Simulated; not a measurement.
# Random rock-salt alloy of NbC and TiC (64 atoms): a short ab initio trajectory, part 2 of 2

How do the atoms of random rock-salt alloy of NbC and TiC (64 atoms) move, and what local order do they keep?

Kohn-Sham DFT, PBE, PAW (set soft_2), plane waves.

The cell: 20 Nb, 32 C and 12 Ti. The host structure and its lattice constant were typed by rule, without a check against the phase diagram.

So far. Step 2 (Dynamics started at 900 K): Over the second half of 57 fs the temperature averages 586 K with swings of 101 K r.m.s. From first frame to last Nb has the largest mean square displacement, 0.015 Å² at the end; the farthest move is 0.21 Å. The mean temperature of 586 K lies well off the 900 K of the input, so the thermostat hasn't yet brought the run to equilibrium. The run spans 0.06 ps, too short for its means to be equilibrium values.

### 4. Single point at the last frame

The last frame is solved once more, with the analyses that the dynamics left out.

input.yaml reads:

```yaml
crystal:
  lattice:
    - [8.8336, 0.0, 0.0]
    - [0.0, 8.8336, 0.0]
    - [0.0, 0.0, 8.8336]
  atoms:
    - { symbol: Nb, position: [0.99266, 0.99149, 0.0038] }
    - { symbol: C, position: [0.24709, 0.00123, 0.00636] }
    - { symbol: Nb, position: [0.99871, 0.2448, 0.25058] }
    - { symbol: C, position: [0.2537, 0.2582, 0.24692] }
    [... 54 atom lines left out ...]
    - { symbol: Ti, position: [0.50866, 0.74627, 0.73989] }
    - { symbol: C, position: [0.75614, 0.74232, 0.76021] }
    - { symbol: Ti, position: [0.75769, 0.49549, 0.73585] }
    - { symbol: C, position: [0.50269, 0.5063, 0.74186] }
    - { symbol: Nb, position: [0.74591, 0.73812, 0.50891] }
    - { symbol: C, position: [0.49758, 0.74099, 0.49572] }
kpoints:
  mp_grid: { grid: [2, 2, 2] }
hamiltonian:
  xc: pbe
scf:
  occupations: { method: gaussian, width: 0.05 }
output:
  forces: true
  stress: true
  populations: intrinsic
  dos:
    method: { smearing: { sigma: 0.08 } }
    de: 0.1
    projected: { site_lists: { C: [C], Nb: [Nb], Ti: [Ti] } }
  eigenvalues: true
  write_density: true
  write_potential: true
  volumetric_format: npy
  elf: true
```

The run is started by

```console
dft run input.yaml --threads 8 --pin off --max-ram 15872MiB --backend cpu --events-out ev --progress --plain --runs-dir out
```

Numbers of over 12 decimals in the logs are rounded to 6 here.

What it wrote:

```text
[...]
Crystal: 64 atoms, lattice volume = 689.308 Å³
Basis set: ecut = 420 eV, 13397 PW (Γ), exchange–correlation on 120×120×120 points (8 copies of the dense FFT grid, shifted against one another)
Bands: 330, of which v1, the nominal top of the filled ones, is band 266 counted from 1 (265 counted from 0)
Symmetry: 1 space group operations
[...]
k-points: 8
[...]
SCF iter   1: F=—  HF=-129109.140927 eV  |F-HF|=—  |Δ(HF+E_count)|=         —  Δρ=6.24e-3  dr2=6.98e-1  ethr=1.77e-3  ⟨swp⟩=4.0  Hψ=9483  notcnv=0  defer=79
[...]
SCF iter   8: F=-129109.062715 eV  HF=-129109.062715 eV  |F-HF|=1.03e-8  |Δ(HF+E_count)|=   1.21e-8  Δρ=1.01e-6  dr2=1.44e-8  ethr=1.88e-11  ⟨swp⟩=13.6  Hψ=16046  notcnv=0
SCF 1 converged in 8 iterations: F = -129109.062715 eV  dr2 = 1.44e-8
[...]
SCF converged after 8 iterations
Free energy (F): -129109.062715 eV
[...]
Internal energy: -129109.007910 eV  (E = F + TS)
E sigma→0 (E₀):  -129109.035312 eV
Entropy (-TS):   -0.054806 eV (-0.856 meV/atom)
Fermi energy:    17.474067 eV
[...]
--- Forces (eV/Å), atoms counted from 1 ---
  atom   1  Nb     0.17191628     0.42054556    -1.16577661
  atom   2  C     -0.01190391     0.17287939    -1.17326214
  atom   3  Nb    -0.14212374     1.37051436     0.68348753
  atom   4  C      0.10241293    -0.70783267     0.10899205
  atom   5  Nb     0.06880617     0.00613415     0.72154676
  atom   6  C      0.38332012    -1.12135467     0.49306487
  atom   7  Nb    -0.45216606    -0.14698915     0.55068556
  atom   8  C      1.07389167    -0.89936110    -1.32797357
  atom   9  Nb     0.04642675    -0.04090799    -1.05185039
  atom  10  C      1.24724959    -0.51840012    -0.31930147
  atom  11  Nb    -0.98985476    -0.00395907     0.40807772
  atom  12  C      0.23458128    -0.74850296    -1.09586392
  atom  13  Ti    -0.00668644     0.39627030     0.19861981
  atom  14  C      0.21966853     0.14128820     1.39182846
[...]
atom  63  Nb     0.55211266     1.58807770    -1.15861725
  atom  64  C      0.23585260     1.13501624     0.13668760
  max |Σ_I F_I| component: 1.53e-5 eV/Å
--- Stress (GPa, compression-positive) ---
        6.162037       0.049028       0.527531
        0.049028       5.388079       0.249696
        0.527531       0.249696       6.593151
  P = ⅓ Tr σ = 6.0478 GPa (60.478 kbar)
--- Band table (eV; the first three rows and the last of 8) ---
[...]
--- intrinsic populations: 64 sites ---
  site symbol       q [e]
     0     Nb     12.3481
     1      C      4.7157
     2     Nb     12.3480
[...]
63      C      4.7323
  spilling = 0.000000 (of n_electrons = 532.000000)
```

Run time: 56 s. Hardware: 8 threads of Arm Neoverse V1, shared host; peak memory 7.8 GiB.

The run gave:

| Quantity | Value |
| --- | --- |
| free energy | -129109.0627 eV |
| free energy per atom | -2017.3291 eV/atom |
| SCF cycles | 8 |
| pressure | 6.048 GPa |
| r.m.s. force component | 0.7911 eV/Å |
| longest force | 3.124 eV/Å |
| Fermi energy | 17.47 eV |
| levels partly filled by over 2 per cent | 25 |

Length of the force by element:

| element | coordination | atoms | mean length of the force (eV/Å) | spread | least | most |
| --- | --- | --- | --- | --- | --- | --- |
| C | all | 32 | 1.33 | 0.481 | 0.556 | 2.47 |
| Nb | all | 20 | 1.24 | 0.635 | 0.297 | 3.12 |
| Ti | all | 12 | 1.12 | 0.400 | 0.443 | 1.69 |

Intrinsic-atomic-orbital charges by element:

| element | coordination | atoms | mean charge (e) | spread | least | most |
| --- | --- | --- | --- | --- | --- | --- |
| C | all | 32 | -0.715 | 0.0285 | -0.770 | -0.663 |
| Nb | all | 20 | 0.643 | 0.0203 | 0.609 | 0.681 |
| Ti | all | 12 | 0.833 | 0.0139 | 0.799 | 0.852 |

Charge against the make-up of the first shell:

| Nb neighbours of C | atoms | mean charge (e) |
| --- | --- | --- |
| 2 | 5 | -0.754 |
| 3 | 9 | -0.728 |
| 4 | 9 | -0.712 |
| 5 | 7 | -0.684 |
| 6 | 2 | -0.674 |

Density of states as counts of states in windows of 1 eV (from the Fermi level), total and the larger projections:

| from (eV) | to (eV) | total | C p | Nb d | Ti d | C s |
| --- | --- | --- | --- | --- | --- | --- |
| -14 | -13 | 0.3 | 0.0 | 0.0 | 0.0 | 0.1 |
| -13 | -12 | 4.6 | 0.1 | 0.1 | 0.0 | 1.8 |
| -12 | -11 | 22.8 | 0.4 | 4.9 | 0.8 | 11.8 |
| -11 | -10 | 34.0 | 0.5 | 5.9 | 2.4 | 21.7 |
| -10 | -9 | 2.4 | 0.0 | 0.1 | 0.1 | 2.0 |
| -9 | -8 | 0.0 | 0.0 | 0.0 | 0.0 | 0.0 |
| -8 | -7 | 1.0 | 0.4 | 0.3 | 0.1 | 0.0 |
| -7 | -6 | 10.9 | 4.8 | 3.7 | 0.7 | 0.3 |
| -6 | -5 | 29.6 | 14.3 | 9.5 | 2.0 | 0.7 |
| -5 | -4 | 53.0 | 26.8 | 18.4 | 4.3 | 0.9 |
| -4 | -3 | 61.9 | 29.7 | 19.0 | 10.5 | 0.8 |
| -3 | -2 | 28.2 | 13.8 | 6.2 | 7.2 | 0.4 |
| -2 | -1 | 10.5 | 5.7 | 3.0 | 1.6 | 0.0 |
| -1 | 0 | 18.2 | 5.9 | 7.7 | 4.0 | 0.1 |
| 0 | 1 | 24.7 | 5.4 | 10.5 | 7.7 | 0.4 |
| 1 | 2 | 47.6 | 7.4 | 19.2 | 19.3 | 0.7 |

The curve was stored every 0.10 eV, coarse against its broadening of 0.08 eV, so these counts are rough.

The stored curve holds about 277 of the 532 electrons; the rest, give or take the few that broadening carries across the Fermi level, lie in deeper levels below its range.

The levels nearest the highest filled one (over half full), pooled over k-points and spins:

| level less the highest filled one (eV) | occupation |
| --- | --- |
| -0.0145 | 1.41 |
| -0.0144 | 1.41 |
| -0.0058 | 1.23 |
| -0.002 | 1.15 |
| -9.0e-4 | 1.12 |
| 0 | 1.10 |
| 0.0089 | 0.902 |
| 0.0281 | 0.506 |
| 0.0402 | 0.313 |
| 0.046 | 0.241 |
| 0.0461 | 0.239 |
| 0.0493 | 0.205 |

ELF in the ac plane at fractional y = 0.001, with atoms of Nb and C and Ti within 0.2 Å of it. It is the smooth field of the valence electrons, not physical close to the nuclei.

Ten even steps from '0' (0.08) to '9' (0.78), each cell a mean:
```
7943975893373562897894388
8513799972046521688874147
2212344332233332223322222
7752024202799984257731467
8982276632995694597882598
1782550462971394682593583
3882463651896893598872595
9972056511699983157631589
4322222211232222223322223
7513899862014311689984147
7944976993166651796695387
3955930793371272881295494
8845965893274462796696388
7414899972036621699985137
2112344322112212333332112
8751135411688874135521378
7972499962798895389982598
0782782683881395584494583
3882695882894595496793595
8962278741799994268851489
4432234311355543234422234
6313788763013202788874135
8834986894167742895795388
3954940593460372860395494
```
Columns run along a (8.8 Å), rows up along c (8.8 Å). Atoms in or near the plane, at fractional coordinates: Nb at (0.99, 0.00), C at (0.25, 0.01), Nb at (0.25, 0.25), C at (0.00, 0.25), Nb at (0.99, 0.51), C at (0.24, 0.51), Ti at (0.25, 0.75), C at (0.00, 0.75), Ti at (0.50, 0.00), C at (0.74, 0.01), Nb at (0.74, 0.25), C at (0.50, 0.25), Ti at (0.51, 0.50), C at (0.74, 0.51) and more.

Electrostatic potential energy in the ac plane at fractional y = 0.001, with atoms of Nb and C and Ti within 0.2 Å of it. With pseudopotentials it is smooth inside the atoms' cores, unlike the true potential.

Values in eV, 13 rows by 16 columns, each cell a mean:
```
-42  -5  13  -6 -14  12   7 -14 -17  -1  13  -6  -4  13  -1 -39
  8  15  16  11   9  15  16   9   6  14  12   0   1  12  15   8
-20  11   7 -14 -18  -3  12 -22 -36   5  -9 -53 -51  -8  13 -11
-37   8   5 -17 -20  -6  13 -10 -22   8  -7 -49 -47  -6  12 -24
  4  14  15   6   3  12  17  14  12  16  14   4   4  13  14   5
-44  -5  12  -9  -8  15  11  -8 -13   1  14  -8 -12  11  -2 -41
-57 -13   7 -37 -36  11   6 -18 -21  -9  10 -31 -39   6  -8 -54
 -6  10  16   9   9  16  14   1  -4   8  16  10   9  16  11  -4
  5  15  11 -10 -19   2  15  11   6  15   9 -13 -16   5  15   8
-45   6  -2 -51 -65 -26   9 -24 -48   1  -7 -57 -61 -17   9 -32
 -6  13   7 -24 -37  -7  14   2  -8  12   4 -29 -33  -2  14  -1
 -7   9  15   9   5  14  15   6   4  13  15   4   4  14  11  -5
-57 -13  10 -28 -41   7   4 -17 -20  -4   8 -40 -36   9  -8 -54
```
Columns run along a (8.8 Å; values clipped at the 3rd and 97th percentile), rows up along c (8.8 Å). Atoms in or near the plane, at fractional coordinates: Nb at (0.99, 0.00), C at (0.25, 0.01), Nb at (0.25, 0.25), C at (0.00, 0.25), Nb at (0.99, 0.51), C at (0.24, 0.51), Ti at (0.25, 0.75), C at (0.00, 0.75), Ti at (0.50, 0.00), C at (0.74, 0.01), Nb at (0.74, 0.25), C at (0.50, 0.25), Ti at (0.51, 0.50), C at (0.74, 0.51) and more.

Mean intrinsic-atomic-orbital charges: C -0.71, Nb +0.64, Ti +0.83 e. The charge on C changes by +0.021 e for each Nb neighbour that takes the place of another kind, on average.

Local excerpt of 10 atoms (numbers count through the whole input) about Nb57, which bears the longest force; x, y, z are measured from there.

| atom | x | y | z | distance (Å) | bonds | intrinsic-atomic-orbital charge (e) | Fx | Fy | Fz (eV/Å) |
| --- | --- | --- | --- | --- | --- | --- | --- | --- | --- |
| Nb57 | 0.00 | 0.00 | 0.00 | 0.00 | 6 | 0.61 | -2.93 | 0.02 | 1.09 |
| C58 | 2.01 | 0.02 | 0.10 | 2.02 | 6 | -0.69 | 1.94 | -1.18 | 0.09 |
| C64 | -0.18 | 2.15 | 0.08 | 2.16 | 6 | -0.73 | 0.24 | 1.14 | 0.14 |
| C54 | -0.18 | 0.15 | -2.18 | 2.19 | 6 | -0.75 | 0.37 | -1.32 | 0.33 |
| C62 | -0.13 | 0.08 | 2.26 | 2.26 | 6 | -0.73 | 0.49 | -0.81 | 0.06 |
| C48 | -0.14 | -2.29 | 0.10 | 2.30 | 6 | -0.73 | 0.58 | 0.22 | -0.70 |
| C26 | -2.35 | 0.00 | 0.25 | 2.36 | 6 | -0.68 | 0.32 | 0.03 | -1.49 |
| Ti53 | 2.09 | -0.05 | -2.04 | 2.92 | 6 | 0.80 | -0.31 | 1.14 | -0.27 |
| Nb63 | 2.02 | 2.13 | 0.20 | 2.94 | 6 | 0.63 | 0.55 | 1.59 | -1.16 |
| Ti47 | 1.99 | -2.22 | 0.09 | 2.99 | 6 | 0.82 | 0.36 | 0.33 | 0.79 |

The column of bonds counts only the pairs C-Nb within 2.81 Å, C-Ti within 2.77 Å; other neighbours, such as metal atoms beside each other in a compound, aren't counted, and periodic images can show an atom twice.

### 5. Results

```
mean temperature, second half  : 585.5 K
temperature swing, second half : 101.2 K
free energy per atom           : -2017.3291 eV/atom
density                        : 6.786 g/cm³
pressure                       : 6.048 GPa
r.m.s. force component         : 0.7911 eV/Å
wall time of the 2 DFT runs    : 3.2 min
```

**Reading.** Over the second half of 57 fs the temperature averages 586 K with swings of 101 K r.m.s. The mean temperature of 586 K lies well off the 900 K of the input, so the thermostat hasn't yet brought the run to equilibrium. The run spans 0.06 ps, too short for its means to be equilibrium values. Counting bonds as in the table, all C atoms have 6, all Nb atoms have 6 and all Ti atoms have 6 bonded neighbours. 25 levels are partly filled, by over 2 % (on the run's k-points): no clear gap opens at this level.

What to keep in mind: The dynamics ran on a 1×1×1 mesh and the single point on 2×2×2, so their forces and energies differ by that too. The pressure of 6.0 GPa is that of one thermal frame at a volume set beforehand, without the kinetic term.

[Logs are printed without paths, hosts, clocks, repeated set-up lines and the standing remarks that a program may print on its own settings, such as how far it seeks lower states.]

[Hosts, paths, dates, database ids (printed as entryN), source tags and the programs' standing remarks are cut or masked in the printed files.]
